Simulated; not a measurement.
# Rb3Bi (model cell, started as anti-ReO3 type): the cell at rest

Wanted: the relaxed cell of Rb3Bi (model cell, started as anti-ReO3 type).

Calculated with an electronic-structure code; DFT PBEsol, scalar-relativistic, plane waves, PAW.

The structure was built from a prototype and need not be the compound's stable phase.

### 1. Starting point

The structure is cubic, space group Pm-3m (No. 221). The conventional cell has a = 6.876 Å, b = 6.876 Å, c = 6.876 Å, α = 90.00°, β = 90.00°, γ = 90.00°. Nearest to Bi lie 6 Rb at 3.44 Å. Nearest to Rb lie 2 Bi at 3.44 Å. Farther neighbours are not listed.

### 2. A coarse first look

A quick single point on a coarse mesh tells whether the cell has a gap and how far it is from rest, which sets the k mesh and smearing that follow.

The input, input.yaml:

```yaml
crystal:
  lattice:
    - [6.876, 0.0, 0.0]
    - [0.0, 6.876, 0.0]
    - [0.0, 0.0, 6.876]
  atoms:
    - { symbol: Bi, position: [0.0, 0.0, 0.0] }
    - { symbol: Rb, position: [0.5, 0.0, 0.0] }
    - { symbol: Rb, position: [0.0, 0.5, 0.0] }
    - { symbol: Rb, position: [0.0, 0.0, 0.5] }
kpoints:
  mp_grid: { grid: [4, 4, 4] }
hamiltonian:
  xc: pbesol
scf:
  occupations: { method: gaussian, width: 0.1 }
output:
  forces: true
  stress: true
  eigenvalues: true
```

Run with:

```bash
> dft run input.yaml --threads 4 --pin off --max-ram 7168MiB --backend cpu --events-out ev --progress --plain --runs-dir out
```

Numbers of over 12 decimals in the logs are rounded to 6 here.

Output:

```text
Engine: dft, x86_64-unknown-linux-gnu
Pseudopotentials: kind: paw
Pseudopotential: Bi, paw, valence charge 15, recommended cutoff 420 eV (normal), Bi.paw
Pseudopotential: Rb, paw, valence charge 9, recommended cutoff 420 eV (normal), Rb.paw
Functional definition: PBEsol
  exchange = pbesol_x
  correlation = pbesol_c
Crystal: 4 atoms, lattice volume = 325.093 Å³
[...]
k-point 0: bands = [... 17 lower, -7.2958, 1.6146, 2.0566, 2.0566, 2.0566, 3.9558, 3.9558, 4.7426, ... 1 higher]
  k-point 1: bands = [... 17 lower, -7.1857, 1.2822, 2.0131, 2.0131, 2.1490, 3.7303, 4.2188, 4.6009, ... 1 higher]
  k-point 2: bands = [... 17 lower, -7.0750, 0.9273, 1.9713, 1.9713, 2.6000, 3.0415, 4.5102, 4.5102, ... 1 higher]
  k-point 9: bands = [... 17 lower, -6.6889, 0.9325, 0.9325, 0.9325, 3.4303, 3.8270, 3.8270, 3.8270, ... 1 higher]
[key lines of the parts left out:]
SCF converged after 7 iterations
Free energy (F): -21893.522889 eV
Fermi energy:    2.103421 eV
P = ⅓ Tr σ = 1.0590 GPa (10.590 kbar)
```

It took 1.7 s on 4 threads of Intel Xeon Platinum 8259CL at 2.50GHz (Skylake/Cascade Lake), shared host; peak memory 0.63 GiB.

This step gave:

```
pressure          : 1.059 GPa
volume per atom   : 81.27 Å³
gap on the k-mesh : 0 eV
```

The coarse mesh shows no gap and a pressure of 1.1 GPa.

### 3. Bringing the structure to rest

The cell and atoms are relaxed, since residual forces and stress would shift the frequencies.

input.yaml, the sections that differ from step 2:

```yaml
kpoints:
  mp_grid: { grid: [6, 6, 6] }
output:
  forces: true
  stress: true
  eigenvalues: true
  write_density: true
  write_potential: true
  elf: true
  volumetric_format: npy
relax:
  adjacent_minimum: "off"
  f_tol: 0.005
  max_steps: 80
  cell: { stress_tol: 0.05 }
# crystal, hamiltonian, scf: as in step 2
```

Output:

```text
[...]
Crystal: 4 atoms, lattice volume = 325.093 Å³
Basis set: ecut = 420 eV, 6403 PW (Γ), exchange–correlation on 96×96×96 points (8 copies of the dense FFT grid, shifted against one another)
Bands: 26, of which v1, the nominal top of the filled ones, is band 21 counted from 1 (20 counted from 0)
Symmetry: 48 space group operations
[...]
k-points: 20 of 216
[...]
SCF iter   1: F=—  HF=-21893.544334 eV  |F-HF|=—  |Δ(HF+E_count)|=         —  Δρ=1.30e-3  dr2=3.05e-2  ethr=1.77e-3  ⟨swp⟩=7.2  Hψ=2532  notcnv=0
[...]
SCF iter   7: F=-21893.543119 eV  HF=-21893.543119 eV  |F-HF|=4.26e-10  |Δ(HF+E_count)|=   4.89e-8  Δρ=8.54e-7  dr2=5.98e-9  ethr=2.38e-10  ⟨swp⟩=14.8  Hψ=4109  notcnv=0
SCF 1 converged in 7 iterations: F = -21893.543119 eV  dr2 = 5.98e-9
[...]
relax step   1: F+E_penalty+E_count = -21893.54311915 eV  Δ(F+E_penalty+E_count) = +0.000e0 eV  max|allowed force component| = 6.566e-30 eV/Å  Δτ_max = 0.0000 Å  P = +1.042 GPa  Ω = 325.093 Å³  (7 SCF iters, dr2 threshold 1.00e-7 eV, accepted)
Crystal: 4 atoms, lattice volume = 341.002 Å³
Basis set: ecut = 420 eV, 6667 PW (Γ), exchange–correlation on 96×96×96 points (8 copies of the dense FFT grid, shifted against one another)
[...]
iter 1 solved again at ethr=5.66e-6 eV; its pass at ethr=3.10e-3 eV (dr2=2.38e-3 eV) is discarded
[...]
SCF iter   6: F=-21893.624915 eV  HF=-21893.624915 eV  |F-HF|=6.16e-8  |Δ(HF+E_count)|=   4.83e-6  Δρ=4.83e-6  dr2=8.42e-8  ethr=9.52e-10  ⟨swp⟩=15.7  Hψ=5137  notcnv=0
SCF 2 converged in 6 iterations: F = -21893.624915 eV  dr2 = 8.42e-8
relax step   2: F+E_penalty+E_count = -21893.62491486 eV  Δ(F+E_penalty+E_count) = -8.180e-2 eV  max|allowed force component| = 2.572e-30 eV/Å  Δτ_max = 0.0000 Å  P = +0.627 GPa  Ω = 341.002 Å³  energy of the carried Pulay correction = -2.693e-4 eV  (6 SCF iters, dr2 threshold 4.00e-7 eV, accepted)
Crystal: 4 atoms, lattice volume = 368.178 Å³
Basis set: ecut = 420 eV, 7123 PW (Γ), exchange–correlation on 96×96×96 points (8 copies of the dense FFT grid, shifted against one another)
[...]
SCF iter   1: F=—  HF=-21893.681864 eV  |F-HF|=—  |Δ(HF+E_count)|=         —  Δρ=9.11e-4  dr2=7.09e-3  ethr=1.19e-5  ⟨swp⟩=2.8  Hψ=3250  notcnv=0
eigensolver tolerance schedule calibrated: the retry pair's looser diagonalisation under-reported the residual by θ = 0.29 (0.12/decade); ethr = c·dr2/N_el runs at the constant in force after the calibration composes with the one it found (an armed cap, an earlier calibration), c = 6.7e-2
[...]
SCF iter   2: F=—  HF=-21893.682470 eV  |F-HF|=—  |Δ(HF+E_count)|=   6.05e-4  Δρ=4.60e-4  dr2=3.64e-3  ethr=1.13e-5  ⟨swp⟩=2.0  Hψ=882  notcnv=0
[...]
SCF iter   6: F=-21893.683563 eV  HF=-21893.683563 eV  |F-HF|=5.91e-8  |Δ(HF+E_count)|=   4.26e-6  Δρ=2.06e-6  dr2=8.74e-8  ethr=6.40e-10  ⟨swp⟩=16.2  Hψ=5051  notcnv=0
SCF 3 converged in 6 iterations: F = -21893.683563 eV  dr2 = 8.74e-8
  Residual-converged pass: ⟨swp⟩=1.2  Hψ=605  notcnv=0  max |occ|·‖R‖ = 6.9e-9 eV (tolerance 1.0e-8 eV)  dr2=8.74e-8  dr2_onsite=1.03e-9  max |Δocc| = 2.1e-11
relax step   3: F+E_penalty+E_count = -21893.68356279 eV  Δ(F+E_penalty+E_count) = -5.865e-2 eV  max|allowed force component| = 1.917e-30 eV/Å  Δτ_max = 0.0000 Å  P = +0.103 GPa  Ω = 368.178 Å³  energy of the carried Pulay correction = -7.008e-4 eV  (6 SCF iters, dr2 threshold 4.00e-7 eV, accepted)
[...]
relax step   4: F+E_penalty+E_count = -21893.68560607 eV  Δ(F+E_penalty+E_count) = -2.043e-3 eV  max|allowed force component| = 5.197e-31 eV/Å  Δτ_max = 0.0000 Å  P = -0.003 GPa  Ω = 375.211 Å³  energy of the carried Pulay correction = -8.070e-4 eV  (6 SCF iters, dr2 threshold 2.65e-8 eV, accepted)
Basis set: ecut = 420 eV, 7249 PW (Γ), exchange–correlation on 100×100×100 points (8 copies of the dense FFT grid, shifted against one another)
[...]
SCF iter  12: F=-21893.686376 eV  HF=-21893.686376 eV  |F-HF|=2.18e-11  |Δ(HF+E_count)|=  7.02e-10  Δρ=4.63e-8  dr2=2.94e-11  ethr=1.00e-12  ⟨swp⟩=9.0  Hψ=2793  notcnv=0
SCF 5 converged in 12 iterations: F = -21893.686376 eV  dr2 = 2.94e-11
relax step   5: F+E_penalty+E_count = -21893.68637621 eV  Δ(F+E_penalty+E_count) = -7.701e-4 eV  max|allowed force component| = 4.787e-31 eV/Å  Δτ_max = 0.0000 Å  P = -0.003 GPa  Ω = 375.211 Å³  stress off target by 2.55e-3 GPa  SCF on the basis re-selected at this cell (its energy is not comparable with the rows above)  (12 SCF iters)
basis re-selected at this cell: Δ(F+E_penalty+E_count) = -7.701e-4 eV, ΔP = +0.001 GPa vs the last step (what re-selecting the basis moved, of the pressure what is left beyond the Pulay correction that the steps carried, after the strain that the cell walked since its last selection, with what the two solves' SCF thresholds leave and, on support functions, any second-order correction that the steps lacked; it is no measure of the basis error at this ecutwfc). The dense FFT grid was sized anew with the basis: this SCF ran on 50×50×50 points, the steps before it on 48×48×48, so part of this shift can come from that change (see relax.cell in the input reference). [rest of the remark cut]
SCF converged after 12 iterations
Free energy (F): -21893.686376 eV
[...]
Internal energy: -21893.679873 eV  (E = F + TS)
E sigma→0 (E₀):  -21893.683125 eV
Entropy (-TS):   -0.006503 eV (-1.626 meV/atom)
Fermi energy:    1.451634 eV
[...]
--- Stress (GPa, compression-positive) ---
       -0.002554       0.000000       0.000000
        0.000000      -0.002554      -0.000000
        0.000000      -0.000000      -0.002554
  P = ⅓ Tr σ = -0.0026 GPa (-0.026 kbar)
--- Band table (eV; the first three rows and the last of 20) ---
  k-point 0: bands = [... 17 lower, -7.7668, 1.1074, 1.3652, 1.3652, 1.3652, 3.2956, 3.2956, 4.1602, ... 1 higher]
  k-point 1: bands = [... 17 lower, -7.7376, 0.9106, 1.3524, 1.3524, 1.4642, 3.2406, 3.4027, 4.0445, ... 1 higher]
  k-point 2: bands = [... 17 lower, -7.6787, 0.5892, 1.3273, 1.3273, 1.7197, 2.8381, 3.7065, 3.9042, ... 1 higher]
  k-point 19: bands = [... 17 lower, -7.4298, 0.4902, 0.4902, 0.4902, 2.9436, 3.1273, 3.1273, 3.1273, ... 1 higher]
--- Relaxed structure (4 steps of the walk, 4 accepted, 1 SCFs on fresh bases) ---
  F+E_penalty+E_count = -21893.68637621 eV   max|allowed force component| = 4.787e-31 eV/Å   (the final SCF, on the basis selected at the relaxed cell)
  cell:  # Å, volume = 375.2112 Å³
    - [7.212602, 0, 0]
    - [0, 7.212602, 0]
    - [0, 0, 7.212602]
  atoms:
    - { symbol: Bi, position: [0, 0, 0] }
    - { symbol: Rb, position: [0.5, 0, 0] }
    - { symbol: Rb, position: [0, 0.5, 0] }
    - { symbol: Rb, position: [0, 0, 0.5] }
```

It took 16 s on 4 threads; peak memory 0.79 GiB.

Relaxation path:

| step | energy less that of the first step (eV) | largest force component (eV/Å) | pressure (GPa) | volume (Å³) |
| --- | --- | --- | --- | --- |
| 1 | 0.0000 | 0.0000 | 1.04 | 325.09 |
| 2 | -0.0818 | 0.0000 | 0.63 | 341.00 |
| 3 | -0.1404 | 0.0000 | 0.10 | 368.18 |
| 4 | -0.1425 | 0.0000 | 0.00 | 375.21 |
| 5* | -0.1433 | 0.0000 | 0.00 | 375.21 |

Relaxation steps marked * repeat the geometry before them on a plane-wave basis chosen anew for their cell, so energy and pressure can jump there.

The run keeps the 48 symmetry operations that it works with, so distortions that break them were not tested.

| conventional cell, symmetrised | before | after | change |
| --- | --- | --- | --- |
| a (Å) | 6.876 | 7.213 | +4.9 % |
| b (Å) | 6.876 | 7.213 | +4.9 % |
| c (Å) | 6.876 | 7.213 | +4.9 % |
| volume (Å³/atom) | 81.27 | 93.80 | +15.4 % |

Final coordinates:

```cif
data_structure
_symmetry_space_group_name_H-M 'P 1'
_symmetry_Int_Tables_number 1
_cell_length_a 7.2126
_cell_length_b 7.2126
_cell_length_c 7.2126
_cell_angle_alpha 90.000
_cell_angle_beta 90.000
_cell_angle_gamma 90.000
_cell_volume 375.21
loop_
_atom_site_label
_atom_site_type_symbol
_atom_site_fract_x
_atom_site_fract_y
_atom_site_fract_z
_atom_site_occupancy
Bi1 Bi 0.00000 0.00000 0.00000 1
Rb2 Rb 0.50000 0.00000 0.00000 1
Rb3 Rb 0.00000 0.50000 0.00000 1
Rb4 Rb 0.00000 0.00000 0.50000 1
```

This step gave:

```
pressure        : -0.002554 GPa
volume per atom : 93.80 Å³
```

ELF in the ac plane at fractional y = 1.000, with atoms of Bi and Rb within 0.2 Å of it. It is the smooth field of the valence electrons, not physical close to the nuclei.

Ten even steps from '_' (0.01) to '@' (0.86), each cell a mean:
```
..::==++++....%%@@**--%%@@++..--++++--..
--==++**++::..**@@@@@@@@%%--__==**++==--
++++++****::__::##@@@@%%++....==****++++
++********--____::++++==..__..++******++
----====++==..______..______::==++====--
........::::..______________::::....__..
++==::______..____________________..--++
@@@@##--________________________..++%%@@
##@@@@##::______________________==%%@@%%
..##@@%%--____________________..++@@@@--
--%%@@##::______________________++@@@@**
@@@@@@++..______________________::##@@@@
%%##==..__________________________::**%%
::..______....____________......____....
..::::------..______________::==--::::..
++++******--____..::--::____::++****++++
++++******--__..++##%%##--__..==******++
====++****::__==@@@@@@@@##::..==**++++==
..--==++++::..##@@%%##@@@@==..--**++==::
::..==++++..::%%@@--..##@@++..--++++--..
```
Columns run along a (7.2 Å), rows up along c (7.2 Å). Atoms in or near the plane, at fractional coordinates: Bi at (0.00, 0.00), Rb at (0.50, 0.00), Rb at (0.00, 0.50).

Valence density in the ac plane at fractional y = 1.000, with atoms of Bi and Rb within 0.2 Å of it. It is the smooth field of the valence electrons, not physical close to the nuclei.

Ten steps, logarithmic in the rise over the least value, from '0' (0.0 e/Å³) to '9' (7.6 e/Å³), each cell a mean:
```
98632124676753113579
87532113566642112367
54321111344421011235
32211000122110001123
11110000000000000111
11100000000000000011
32110000000000000123
65310000000000001245
76531000000000001467
67631000000000002466
67531000000000002467
66420000000000001356
44210000000000000134
21100000000000000112
11100000000000000111
22110000011100001122
43221001233311011233
65421112456531112356
98532114677652112478
99642124666763113589
```
Columns run along a (7.2 Å), rows up along c (7.2 Å). Atoms in or near the plane, at fractional coordinates: Bi at (0.00, 0.00), Rb at (0.50, 0.00), Rb at (0.00, 0.50).

Electrostatic potential energy in the ac plane at fractional y = 1.000, with atoms of Bi and Rb within 0.2 Å of it. With pseudopotentials it is smooth inside the atoms' cores, unlike the true potential.

Values in eV, 11 rows by 16 columns, each cell a mean:
```
-78 -46  -8   3   3  -1 -21 -70 -79 -42  -6   2   3  -1 -26 -69
-11  -4   2   4   4   2  -2  -8 -10  -4   1   3   5   4  -1  -9
  3   4   4   5   4   3   2   2   1   2   3   4   5   5   4   3
 -4  -1   2   3   4   4   3   3   3   3   3   4   3   2   0  -3
-65 -32  -5   1   3   3   3   3   3   3   3   3   2  -2 -16 -54
-95 -62 -10   0   2   3   3   3   3   3   3   3   1  -4 -33 -90
-40 -17  -3   2   3   3   3   3   3   3   3   3   2   0  -9 -31
  0   1   3   4   4   4   3   3   3   3   3   4   4   3   2   1
  2   3   4   5   4   3   2   0   0   1   3   4   5   5   4   2
-28 -13   0   4   4   1  -5 -19 -24 -10  -1   3   4   2  -6 -22
-90 -58 -11   2   3  -2 -29 -86 -92 -57  -8   2   3  -3 -34 -83
```
Columns run along a (7.2 Å; values clipped at the 3rd and 97th percentile), rows up along c (7.2 Å). Atoms in or near the plane, at fractional coordinates: Bi at (0.00, 0.00), Rb at (0.50, 0.00), Rb at (0.00, 0.50).

In this step the volume went from 81.27 to 93.80 Å³/atom.

### 4. Relaxation

The relaxation is repeated from its end on the same settings, as a check that it has come to rest.

input.yaml, the sections that differ from step 3:

```yaml
crystal:
  lattice:
    - [7.2126015769, 0.0, 0.0]
    - [0.0, 7.2126015769, 0.0]
    - [0.0, 0.0, 7.2126015769]
  atoms:
    - { symbol: Bi, position: [0.0, 0.0, 0.0] }
    - { symbol: Rb, position: [0.5, 0.0, 0.0] }
    - { symbol: Rb, position: [0.0, 0.5, 0.0] }
    - { symbol: Rb, position: [0.0, 0.0, 0.5] }
output:
  forces: true
  stress: true
  eigenvalues: true
# kpoints, hamiltonian, scf, relax: as in step 3
```

Output:

```text
[...]
Crystal: 4 atoms, lattice volume = 375.211 Å³
Basis set: ecut = 420 eV, 7249 PW (Γ), exchange–correlation on 100×100×100 points (8 copies of the dense FFT grid, shifted against one another)
Bands: 26, of which v1, the nominal top of the filled ones, is band 21 counted from 1 (20 counted from 0)
[... 1 set-up line as in the run before ...]
[...]
k-points: 20 of 216
[...]
--- Relaxed structure (1 steps of the walk, 1 accepted, 1 SCFs on fresh bases) ---
[...]
cell:  # Å, volume = 375.2112 Å³
    - [7.2126015769, 0.0, 0.0]
    - [0.0, 7.2126015769, 0.0]
    - [0.0, 0.0, 7.2126015769]
  atoms:
    - { symbol: Bi, position: [0.0, 0.0, 0.0] }
    - { symbol: Rb, position: [0.5, 0.0, 0.0] }
    - { symbol: Rb, position: [0.0, 0.5, 0.0] }
    - { symbol: Rb, position: [0.0, 0.0, 0.5] }
[key lines of the parts left out:]
SCF converged after 6 iterations
Free energy (F): -21893.686376 eV
Fermi energy:    1.451636 eV
P = ⅓ Tr σ = -0.0026 GPa (-0.026 kbar)
```

Elapsed: 7 s, on 4 threads; peak memory 0.79 GiB; 25 s of CPU time.

Little changed from the start: no atom moved by 0.005 Å and no cell edge by 0.1 %.

In this step the volume went from 93.80 to 93.80 Å³/atom.

### 5. Relaxing to small forces for the phonons

Phonons need a cell at rest on their own settings, so the relaxation is repeated with tight tolerances on forces and stress, using the mesh and the filling of the phonon run that follows.

input.yaml, the sections that differ from step 4:

```yaml
scf:
  occupations: { method: methfessel_paxton, width: 0.15 }
relax:
  adjacent_minimum: "off"
  f_tol: 0.001
  max_steps: 60
  cell: { stress_tol: 0.01 }
# crystal, kpoints, hamiltonian, output: as in step 4
```

Output:

```text
[...]
Crystal: 4 atoms, lattice volume = 375.211 Å³
Basis set: ecut = 420 eV, 7249 PW (Γ), exchange–correlation on 100×100×100 points (8 copies of the dense FFT grid, shifted against one another)
Bands: 26, of which v1, the nominal top of the filled ones, is band 21 counted from 1 (20 counted from 0)
[... 1 set-up line as in the run before ...]
[...]
k-points: 20 of 216
[...]
--- Relaxed structure (1 steps of the walk, 1 accepted, 1 SCFs on fresh bases) ---
[...]
cell:  # Å, volume = 375.2112 Å³
    - [7.2126015769, 0.0, 0.0]
    - [0.0, 7.2126015769, 0.0]
    - [0.0, 0.0, 7.2126015769]
  atoms:
    - { symbol: Bi, position: [0.0, 0.0, 0.0] }
    - { symbol: Rb, position: [0.5, 0.0, 0.0] }
    - { symbol: Rb, position: [0.0, 0.5, 0.0] }
    - { symbol: Rb, position: [0.0, 0.0, 0.5] }
[key lines of the parts left out:]
SCF converged after 6 iterations
Free energy (F): -21893.680499 eV
Fermi energy:    1.436037 eV
P = ⅓ Tr σ = -0.0027 GPa (-0.027 kbar)
```

Run time: 7.2 s. Hardware: 4 threads; peak memory 0.79 GiB.

Little changed from the start: no atom moved by 0.005 Å and no cell edge by 0.1 %.

Numbers from this step:

```
pressure : -0.002710 GPa
```

The forces vanish by symmetry and the pressure is -0.003 GPa, within the tolerances set. The cell now holds 93.80 Å³/atom.

### 6. Summary of results

- space group after relaxation (within 0.01 Å): Pm-3m
- lattice constant a: 7.213 Å
- lattice constant b: 7.213 Å
- lattice constant c: 7.213 Å
- volume per atom: 93.8 Å³

**Reading.** The forces vanish by symmetry and the pressure is -0.003 GPa, within the tolerances set. The cell now holds 93.80 Å³/atom. The relaxation keeps the symmetry of its start, so it says nothing on stability against lower symmetry. Spin-orbit coupling is left out, which can matter for the heavy elements here. The starting cell was built on a prototype and not taken from a measurement, so the phase need not exist.

[Logs are printed without paths, hosts, clocks, repeated set-up lines and the standing remarks that a program may print on its own settings, such as how far it seeks lower states.]

[Hosts, paths, dates, database ids (printed as entryN), source tags and the programs' standing remarks are cut or masked in the printed files.]
